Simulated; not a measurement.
# Functionals, potentials and the resistivity of In2Au (Fm-3m)

How much do the functional and the lattice constant change phonon scattering in In2Au (Fm-3m)?

Calculated with an electronic-structure code; DFT PBEsol, scalar-relativistic, plane waves, PAW, in the first sound run; inputs show where later runs differ.

## Step 1: Starting point

Symmetry: Fm-3m, No. 225, cubic system. Conventional cell: a = 6.502 Å, b = 6.502 Å, c = 6.502 Å, α = 90.00°, β = 90.00°, γ = 90.00°. In has 4 Au at 2.82 Å nearest. Au has 8 In at 2.82 Å nearest. Farther neighbours are not listed.

## Step 2: Relaxing cell and atoms

Lattice constant and positions set the bands and the force constants, so the cell is relaxed first.

Input file input.yaml:

```yaml
crystal:
  lattice:
    - [0.0, 3.251, 3.251]
    - [3.251, 0.0, 3.251]
    - [3.251, 3.251, 0.0]
  atoms:
    - { symbol: In, position: [0.25, 0.25, 0.25] }
    - { symbol: In, position: [0.75, 0.75, 0.75] }
    - { symbol: Au, position: [0.0, 0.0, 0.0] }
kpoints:
  mp_grid: { grid: [8, 8, 8] }
hamiltonian:
  xc: pbesol
scf:
  occupations: { method: gaussian, width: 0.1 }
output:
  forces: true
  stress: true
  eigenvalues: true
relax:
  adjacent_minimum: "off"
  f_tol: 0.005
  max_steps: 80
  cell: { stress_tol: 0.05 }
```

Run with:

```
> dft run input.yaml --threads 8 --pin off --max-ram 16384MiB --backend cpu --events-out ev --progress --plain --runs-dir out
```

Numbers of over 12 decimals in the logs are rounded to 6 here.

Output:

```text
[the first part of the log is left out]
  E_paw        = -17731.691646  (= ΣΔE_a)
  E_vpaw       = -966.364455  (= ΣTr[D̂ρ^β])
  E_aug_tail   = 0.001432  (compensation charges beyond the density's cutoff)
  E_ewald      = -4807.277236
  E_core_change = 0.781284  (= ΣΔE_core)
  E_smearing   = -0.001848  (= −TS)
  E_closure    = 0.000000  (closes the sum)
  Σ components = -24058.680220   (vs F -24058.680220, Δ=0.00e0)
--- Forces (eV/Å), atoms counted from 1 ---
  atom   1  In     0.00000000     0.00000000     0.00000000
  atom   2  In    -0.00000000    -0.00000000    -0.00000000
  atom   3  Au    -0.00000000    -0.00000000     0.00000000
  max |Σ_I F_I| component: 1.85e-17 eV/Å
--- Stress (GPa, compression-positive) ---
        0.000128       0.000000       0.000000
        0.000000       0.000128       0.000000
        0.000000       0.000000       0.000128
  P = ⅓ Tr σ = 0.0001 GPa (0.001 kbar)
--- Band table (eV; the first three rows and the last of 29) ---
  k-point 0: bands = ["-93.8999", "-45.2716", "-45.2716", "-45.2716", "-2.2939", "-2.2939", "-2.1462", "-2.1462", "-2.1462", "-1.8779", "-1.8779", "-1.8779", "-1.6837", "-1.6837", "2.6008", "6.9562", "6.9562", "6.9562", "7.8068", "7.8068", "12.7232", "15.5727", "15.5727", "15.5727", "16.2251", "16.2251", "16.2251"]
  k-point 1: bands = ["-93.8999", "-45.2716", "-45.2716", "-45.2716", "-2.2714", "-2.2714", "-2.1461", "-2.1355", "-2.1355", "-1.8871", "-1.8871", "-1.8820", "-1.7086", "-1.7086", "2.7858", "6.8302", "7.0063", "7.0063", "7.7877", "7.7877", "12.3226", "14.0263", "14.9056", "14.9056", "16.3034", "16.6730", "16.6730"]
  k-point 2: bands = ["-93.8999", "-45.2717", "-45.2716", "-45.2716", "-2.2073", "-2.2073", "-2.1357", "-2.1050", "-2.1050", "-1.9141", "-1.9141", "-1.9036", "-1.7779", "-1.7779", "3.3225", "6.5496", "7.1177", "7.1177", "7.7591", "7.7591", "10.5146", "13.8202", "14.1255", "14.1255", "16.0861", "16.5459", "16.5459"]
  k-point 28: bands = ["-93.8999", "-45.2717", "-45.2717", "-45.2716", "-2.1540", "-2.1540", "-2.1423", "-2.0821", "-1.9953", "-1.9953", "-1.9545", "-1.9032", "-1.8452", "-1.8452", "6.1348", "6.1348", "7.0721", "7.2217", "7.6415", "8.0180", "8.6413", "8.6413", "10.4137", "16.1022", "16.1022", "17.5110", "18.2393"]
--- Relaxed structure (4 steps of the walk, 4 accepted, 1 SCFs on fresh bases) ---
  F+E_penalty+E_count = -24058.68021960 eV   max|allowed force component| = 9.560e-17 eV/Å   (the final SCF, on the basis selected at the relaxed cell)
  cell:  # Å, volume = 69.8712 Å³
    - [0, 3.269059, 3.269059]
    - [3.269059, 0, 3.269059]
    - [3.269059, 3.269059, 0]
  atoms:
    - { symbol: In, position: [0.25, 0.25, 0.25] }
    - { symbol: In, position: [0.75, 0.75, 0.75] }
    - { symbol: Au, position: [0, 0, 0] }
```

Wall time 2.4 s (8 threads of Arm Neoverse V2, shared host); peak memory 0.45 GiB.

Step by step:

```csv
step,energy less that of the first step (eV),largest force component (eV/Å),pressure (GPa),volume (Å³)
1,0.0000,0.0000,1.30,68.72
2,-0.0006,0.0000,-1.01,70.90
3,-0.0042,0.0000,-0.06,69.93
4,-0.0042,0.0000,0.00,69.87
5,-0.0046,0.0000,0.00,69.87
```

The log counts 1 steps on a newly chosen plane-wave basis, not all of them marked here; energy and pressure can jump at such steps.

```
conventional cell, symmetrised  before  after  change
                         a (Å)   6.502  6.538  +0.6 %
                         b (Å)   6.502  6.538  +0.6 %
                         c (Å)   6.502  6.538  +0.6 %
              volume (Å³/atom)   22.91  23.29  +1.7 %
```

The relaxed structure:

```xyz
3
Lattice="0.0000 3.2691 3.2691 3.2691 0.0000 3.2691 3.2691 3.2691 0.0000" Properties=species:S:1:pos:R:3 pbc="T T T"
In    1.6345    1.6345    1.6345
In    4.9036    4.9036    4.9036
Au    0.0000    0.0000    0.0000
```

Numbers from this step:

* pressure: 1.28e-4 GPa
* volume per atom: 23.29 Å³
* metallic on mesh: yes
* gap on the k-mesh: 0 eV

The largest force is now zero by symmetry and the largest stress component 1.3e-4 GPa.

## Step 3: Relaxing tightly for phonons (LDA, PAW)

The cell is relaxed at this level, with tight thresholds.

This step: DFT LDA, scalar-relativistic, plane waves, PAW.

Input file input.yaml:

```yaml
crystal:
  lattice:
    - [0.0, 3.2690589855, 3.2690589855]
    - [3.2690589855, 0.0, 3.2690589855]
    - [3.2690589855, 3.2690589855, 0.0]
  atoms:
    - { symbol: In, position: [0.25, 0.25, 0.25] }
    - { symbol: In, position: [0.75, 0.75, 0.75] }
    - { symbol: Au, position: [0.0, 0.0, 0.0] }
kpoints:
  mp_grid: { grid: [8, 8, 8] }
hamiltonian:
  xc: lda
scf:
  occupations: { method: methfessel_paxton, width: 0.2 }
output:
  forces: true
  stress: true
  eigenvalues: true
relax:
  adjacent_minimum: "off"
  f_tol: 0.001
  max_steps: 60
  cell: { stress_tol: 0.01 }
```

Output:

```text
[the first part of the log is left out]
  E_paw        = -17452.366307  (= ΣΔE_a)
  E_vpaw       = -971.216817  (= ΣTr[D̂ρ^β])
  E_aug_tail   = 0.001325  (compensation charges beyond the density's cutoff)
  E_ewald      = -4859.941385
  E_core_change = 1.091790  (= ΣΔE_core)
  E_smearing   = 0.005650  (= −TS)
  E_closure    = -0.000000  (closes the sum)
  Σ components = -23780.110624   (vs F -23780.110624, Δ=0.00e0)
[...]
--- Stress (GPa, compression-positive) ---
        0.001977       0.000000       0.000000
        0.000000       0.001977       0.000000
        0.000000       0.000000       0.001977
  P = ⅓ Tr σ = 0.0020 GPa (0.020 kbar)
--- Band table (eV; the first three rows and the last of 29) ---
[...]
--- Relaxed structure (4 steps of the walk, 4 accepted, 1 SCFs on fresh bases) ---
[...]
cell:  # Å, volume = 67.6243 Å³
    - [0, 3.233634, 3.233634]
    - [3.233634, 0, 3.233634]
    - [3.233634, 3.233634, 0]
  atoms:
    - { symbol: In, position: [0.250000, 0.250000, 0.250000] }
    - { symbol: In, position: [0.750000, 0.750000, 0.750000] }
    - { symbol: Au, position: [0, 0, 0] }
```

Wall time 2.4 s (8 threads); peak memory 0.45 GiB; 15 s of CPU time.

The steps of the relaxation:

```csv
step,energy less that of the first step (eV),largest force component (eV/Å),pressure (GPa),volume (Å³)
1,0.0000,0.0000,-2.39,69.87
2,-0.0061,0.0000,2.33,65.88
3,-0.0179,0.0000,-0.21,67.79
4,-0.0181,0.0000,0.00,67.62
5,-0.0175,0.0000,0.00,67.62
```

The log counts 1 steps on a newly chosen plane-wave basis, not all of them marked here; energy and pressure can jump at such steps.

| conventional cell, symmetrised | before | after | change |
| --- | --- | --- | --- |
| a (Å) | 6.538 | 6.467 | -1.1 % |
| b (Å) | 6.538 | 6.467 | -1.1 % |
| c (Å) | 6.538 | 6.467 | -1.1 % |
| volume (Å³/atom) | 23.29 | 22.54 | -3.2 % |

The relaxed structure:

```cif
data_structure
_symmetry_space_group_name_H-M 'P 1'
_symmetry_Int_Tables_number 1
_cell_length_a 4.5730
_cell_length_b 4.5730
_cell_length_c 4.5730
_cell_angle_alpha 60.000
_cell_angle_beta 60.000
_cell_angle_gamma 60.000
_cell_volume 67.62
loop_
_atom_site_label
_atom_site_type_symbol
_atom_site_fract_x
_atom_site_fract_y
_atom_site_fract_z
_atom_site_occupancy
In1 In 0.25000 0.25000 0.25000 1
In2 In 0.75000 0.75000 0.75000 1
Au3 Au 0.00000 0.00000 0.00000 1
```

This step gave:

| Quantity | Value |
| --- | --- |
| pressure | 0.001977 GPa |
| volume per atom | 22.54 Å³ |

The largest force is now zero by symmetry and the largest stress component 0.0020 GPa, small enough for phonons.

## Step 4: Coupling and resistivity: LDA at its own relaxed cell

The functional sets the lattice constant, the bands and the force constants.

Input file input.yaml:

```yaml
crystal:
  lattice:
    - [0.0, 3.2336342353, 3.2336342353]
    - [3.2336342353, 0.0, 3.2336342353]
    - [3.2336342353, 3.2336342353, 0.0]
  atoms:
    - { symbol: In, position: [0.25, 0.25, 0.25] }
    - { symbol: In, position: [0.75, 0.75, 0.75] }
    - { symbol: Au, position: [0.0, 0.0, 0.0] }
kpoints:
  mp_grid: { grid: [6, 6, 6] }
hamiltonian:
  xc: lda
scf:
  occupations: { method: methfessel_paxton, width: 0.2 }
output:
  eigenvalues: true
phonons:
  method: dfpt
  qmesh: [2, 2, 2]
  temperatures: { t_max: 1000, t_step: 50 }
  qpath:
    path:
      - [[0.0, 0.0, 0.0], [0.5, 0.0, 0.5], [0.625, 0.25, 0.625]]
      - [[0.375, 0.375, 0.75], [0.0, 0.0, 0.0], [0.5, 0.5, 0.5], [0.5, 0.25, 0.75], [0.5, 0.0, 0.5]]
    npoints: 10
  electrical_resistivity:
    mesh: [8, 8, 8]
    temperatures: [20.0, 50.0, 80.0, 100.0, 150.0, 200.0, 273.0, 300.0, 400.0, 500.0, 600.0, 800.0]
  superconductivity: { mesh: [8, 8, 8], eliashberg_equations: false }
```

Output:

```text
[...]
Crystal: 3 atoms, lattice volume = 67.624 Å³
Basis set: ecut = 420 eV, 1363 PW (Γ), exchange–correlation on 64×64×64 points (8 copies of the dense FFT grid, shifted against one another)
Bands: 27, of which v1, the nominal top of the filled ones, is band 23 counted from 1 (22 counted from 0)
Symmetry: 48 space group operations
k-points: 16 of 216
[...]
SCF iter   1: F=—  HF=-23780.120595 eV  |F-HF|=—  |Δ(HF+E_count)|=         —  Δρ=8.10e-3  dr2=2.19e-2  ethr=1.77e-3  ⟨swp⟩=5.4  Hψ=1674  notcnv=0
[...]
SCF iter   8: F=-23780.114729 eV  HF=-23780.114729 eV  |F-HF|=0.00e0  |Δ(HF+E_count)|=  1.06e-10  S|Δr|=    0.00e0  Δρ=1.00e-7  dr2=3.79e-12  ethr=1.00e-12  ⟨swp⟩=5.8  Hψ=2228  notcnv=0
SCF 1 converged in 8 iterations: F = -23780.114729 eV  dr2 = 3.79e-12
[...]
phonons: the bands overlap, so this run is a metal and interpolates without the dipole-dipole term. If the crystal is really an insulator or semiconductor, its LO-TO splitting is missing
NSCF: frozen V_eff on 16 k-points
[...]
DFPT response loops at q = (0, 0, 0) (fractional): preconditioner auto → Kerker (q_TF=auto, 2.549 Å⁻¹) (partly filled bands, converged f_vac=0.042); β = 1.00, the filter's whole step (`scf.mixing.beta` (0.50) is not read by the response loops under this deck's `scf.mixing.preconditioner`; to damp them name `kerker` or `kerker_dos`, under which they read `scf.mixing.beta`, and type it under 1.00, their step now; both keys bind the ground state too); Broyden in place of MSR1
[...]
SCF iter   1: F=—  HF=-23780.120595 eV  |F-HF|=—  |Δ(HF+E_count)|=         —  Δρ=8.10e-3  dr2=2.19e-2  ethr=1.77e-3  ⟨swp⟩=5.4  Hψ=1674  notcnv=0
[...]
SCF iter   8: F=-23780.114729 eV  HF=-23780.114729 eV  |F-HF|=7.28e-12  |Δ(HF+E_count)|=  1.06e-10  S|Δr|=    0.00e0  Δρ=1.00e-7  dr2=3.77e-12  ethr=1.00e-12  ⟨swp⟩=2.0  Hψ=1326  notcnv=0
SCF 2 converged in 8 iterations: F = -23780.114729 eV  dr2 = 3.77e-12
[...]
SCF converged after 8 iterations
Stability not checked: this state was not tested for a lower state beside it, because cold or Methfessel-Paxton smearing, or corrected tetrahedra, fill the levels in a way that the test cannot read (fill_not_monotonic; see scf.lower_state_search)
Free energy (F): -23780.114729 eV
[...]
Internal energy: -23780.105038 eV  (E = F + TS)
E sigma→0 (E₀):  -23780.112306 eV
Entropy (-TS):   -0.009691 eV (-3.230 meV/atom)
Fermi energy:    12.843355 eV
[...]
--- Band table (eV; the first three rows and the last of 16) ---
  k-point 0: bands = [... 19 lower, 8.0915, 13.1188, 16.0350, 16.0350, 16.0350, 16.6953, 16.6953, 16.6953]
  k-point 1: bands = [... 19 lower, 8.0578, 12.2077, 14.2384, 15.0604, 15.0604, 16.8058, 17.1698, 17.1698]
  k-point 2: bands = [... 19 lower, 8.0417, 9.5804, 14.1198, 14.1198, 14.4227, 16.1214, 16.7966, 16.7966]
  k-point 15: bands = [... 19 lower, 8.3507, 8.4039, 9.6200, 10.7695, 14.8518, 16.8320, 18.5018, 20.2013]
--- Phonons (Γ-DFPT): 2 representative perturbations + reference (Σ response iterations 8) ---
  ASR residual: 1.130e-4 → 0.000e0 eV/Å²; symmetrization residual: 9.429e-7 eV/Å²
  ASR residual per site (eV/Å²): 8.93e-7 8.93e-7 1.13e-4
  Γ frequencies (cm⁻¹): 0.00 0.00 0.00 117.99 117.99 117.99 127.33 127.33 127.33
--- Phonons (arbitrary-q DFPT): 3 irreducible q on the 2×2×2 mesh ---
  q = [0.0000, 0.0000, 0.0000] (star 1, of the zone-centre solve; hermiticity 2.98e-7, symmetrization 8.96e-13): -0.00 -0.00 0.00 117.99 117.99 117.99 127.33 127.33 127.33
  q = [0.0000, 0.0000, -0.5000] (star 4, 2 solved perturbations on 68 of 216 k-point pairs; hermiticity 5.35e-6, symmetrization 2.67e-6): 33.28 33.28 82.75 109.19 109.19 126.00 131.81 139.73 139.73
  q = [0.0000, -0.5000, -0.5000] (star 3, 4 solved perturbations in 152 linear systems a pass and spin channel, the states on 46 of 216 k-point pairs; hermiticity 9.30e-8, symmetrization 2.36e-11): 54.46 54.46 80.83 80.83 81.17 92.74 139.38 155.68 155.68
  sum rule: each row above includes the acoustic sum rule's correction from the zone centre's row sums; it moved no ω² by more than (0.40 cm⁻¹)²
  mesh force constants: q→R imaginary residual 3.97e-17; ASR residual 1.130e-4 → 0.000e0 eV/Å²; symmetrization residual 4.441e-15 eV/Å²
  interpolated dispersion: 62 rows × 9 modes
  density of states and harmonic sums: on the 18×18×18 q-mesh, interpolated from the force constants of a 2×2×2 supercell (no non-analytic term)
  largest difference from the sums on the solved wave vectors: F 1.04e-1 eV, S 1.36e-4 and C_V 3.23e-5 eV/K
  zero-point energy: 0.055175 eV/cell   skipped modes (ω ≤ 0): 3   left out of the sums: 5.72e-5 of the cell's modes: C_V's classical limit lies that fraction below 3 k_B per atom; for a crystal, a wire or a layer, F and S can be off by more, and a phonons.interpolated_qmesh denser along its periods is the remedy for the sampling
--- Electrical resistivity: potentials and phonons of a 2×2×2 supercell ---
  scattering by harmonic phonons alone, with no dipole-dipole term; scattering by other electrons, impurities, surfaces and spin disorder is left out, and so is spin–orbit coupling
  the resistivity is that of a variational response, whose dependence on the energy is improved iteratively
  at the Fermi level of each mesh (of a tensor a third of its trace):
           mesh   spin    states/(eV spin)  plasma energy (eV)         λ      λ_tr    ħω_log (meV)
          8×8×8                     0.5139              6.5156    0.3972    0.3607           8.179
          4×4×4                     0.4057              5.0638    0.3187    0.2986           9.332
  resistivity on the deck's mesh, µΩ·cm:
     T (K)       trace/3  mesh converged            xx            yy            zz    lowest order   relaxation time
     20.00     1.2121e-1              no     1.2121e-1     1.2121e-1     1.2121e-1       1.6667e-1         1.4214e-1
     50.00      1.0046e0              no      1.0046e0      1.0046e0      1.0046e0        1.1083e0          1.0935e0
     80.00      2.1440e0              no      2.1440e0      2.1440e0      2.1440e0        2.2435e0          2.3245e0
    100.00      2.8953e0              no      2.8953e0      2.8953e0      2.8953e0        2.9912e0          3.1369e0
    150.00      4.6926e0              no      4.6926e0      4.6926e0      4.6926e0        4.7962e0          5.0812e0
    200.00      6.4117e0              no      6.4117e0      6.4117e0      6.4117e0        6.5354e0          6.9434e0
    273.00      8.8439e0              no      8.8439e0      8.8439e0      8.8439e0        9.0043e0          9.5832e0
    300.00      9.7287e0              no      9.7287e0      9.7287e0      9.7287e0        9.9033e0          1.0544e1
    400.00      1.2969e1              no      1.2969e1      1.2969e1      1.2969e1        1.3197e1          1.4066e1
    500.00      1.6179e1              no      1.6179e1      1.6179e1      1.6179e1        1.6463e1          1.7558e1
    600.00      1.9383e1              no      1.9383e1      1.9383e1      1.9383e1        1.9722e1          2.1042e1
    800.00      2.5793e1              no      2.5793e1      2.5793e1      2.5793e1        2.6239e1          2.8007e1
  mean free path at 20 K (of a tensor a third of its trace): 1429 nm by what each carries, 1075 by the Fermi surface alone
  Hall coefficient in a weak field at 20 K (a third of the trace): 3.290e-10 m³/C (how far it moves between the two finest meshes is not known); by each state's relaxation time: 3.545e-10 m³/C; by a constant relaxation time: 2.691e-11 m³/C
[...]
the resistivity times a path that all electrons share, by the Fermi surface of the deck's mesh alone (a third of the trace): 1.303e-15 Ω·m²
  not converged in the mesh (λ; λ_tr; the resistivity at 20 K by 7.29 %; the resistivity at 50 K by 22.78 %; the resistivity at 80 K by 30.73 %; the resistivity at 100 K by 33.13 %; the resistivity at 150 K by 35.96 %; the resistivity at 200 K by 37.60 %; the resistivity at 273 K by 39.86 %; the resistivity at 300 K by 40.84 %; the resistivity at 400 K by 44.40 %; the resistivity at 500 K by 48.08 %; the resistivity  [...]
  vibrations of 8 cells: unjudged by the run; compare a larger repeat
  the changes of the potential over all sites missed a rigid shift's by 0.00 % (the site terms' by 0.08 %)
  at the force constants' own smearing the fine mesh and the k-points of their solves give squared frequencies that differ by 7.1 % of the larger at the most, at (0, 0, -0.5)
--- Superconductivity: potentials and phonons of a 2×2×2 supercell ---
  pairing by harmonic phonons, in the closed forms alone; spin fluctuations are left out, and so is spin–orbit coupling
           mesh         λ    ħω_log (meV)  μ* declared at (meV)
          8×8×8    0.3972           8.179               10.768
          4×4×4    0.3187           9.332               11.691
  λ by the species' shares of the modes' patterns: In 0.2350, Au 0.1622
  transition temperature on the deck's mesh (K), isotropic and anisotropic, restricted to the Fermi surface (FSR) and over the full bandwidth (FBW), and the last with the density of states resolved in a narrower window:
        μ*   McMillan   Allen–Dynes      iso. FSR      iso. FBW    aniso. FSR    aniso. FBW  narrow window
      0.08      0.598         0.609             -             -             -             -              -
      0.10      0.383         0.389             -             -             -             -              -
      0.12      0.224         0.227             -             -             -             -              -
      0.13      0.164         0.166             -             -             -             -              -
      0.14      0.116         0.118             -             -             -             -              -
      0.16      0.051         0.052             -             -             -             -              -
      0.20      0.004         0.004             -             -             -             -              -
  not judged without the Eliashberg equations: between neighbouring meshes, the two finest first, λ moves by 19.77 %
  vibrations of 8 cells: unjudged by the run; compare a larger repeat
[...]
```

The job ended after 39 s (8 threads; peak memory 2.3 GiB).

This step gave:

* zero point energy: 0.05518 eV/cell
* share of imaginary modes in the plain interpolation between solved wavevectors: 0
* highest frequency, solved or plainly interpolated: 156.7 cm⁻¹
* Debye temperature (second moment): 198 K
* resistivity at 300 K: 9.729 μΩ cm
* coupling constant λ: 0.3972
* density of states at the Fermi level: 0.5139 states/eV a spin and cell
* log mean phonon energy ħω_log: 8.179 meV
* transport coupling constant λ_tr: 0.3607, 0.3607, 0.3607 (xx, yy, zz)
* Drude plasma energy: 6.516, 6.516, 6.516 eV (xx, yy, zz)
* resistivity times mean free path: 13.03, 13.03, 13.03 × 10⁻¹⁶ Ω m² (xx, yy, zz)
* second-moment phonon energy ħω₂: 10.77 meV

[end of part 1 of 5]

[Logs are printed without paths, hosts, clocks, repeated set-up lines and the standing remarks that a program may print on its own settings, such as how far it seeks lower states.]

[Hosts, paths, dates, database ids (printed as entryN), source tags and the programs' standing remarks are cut or masked in the printed files.]
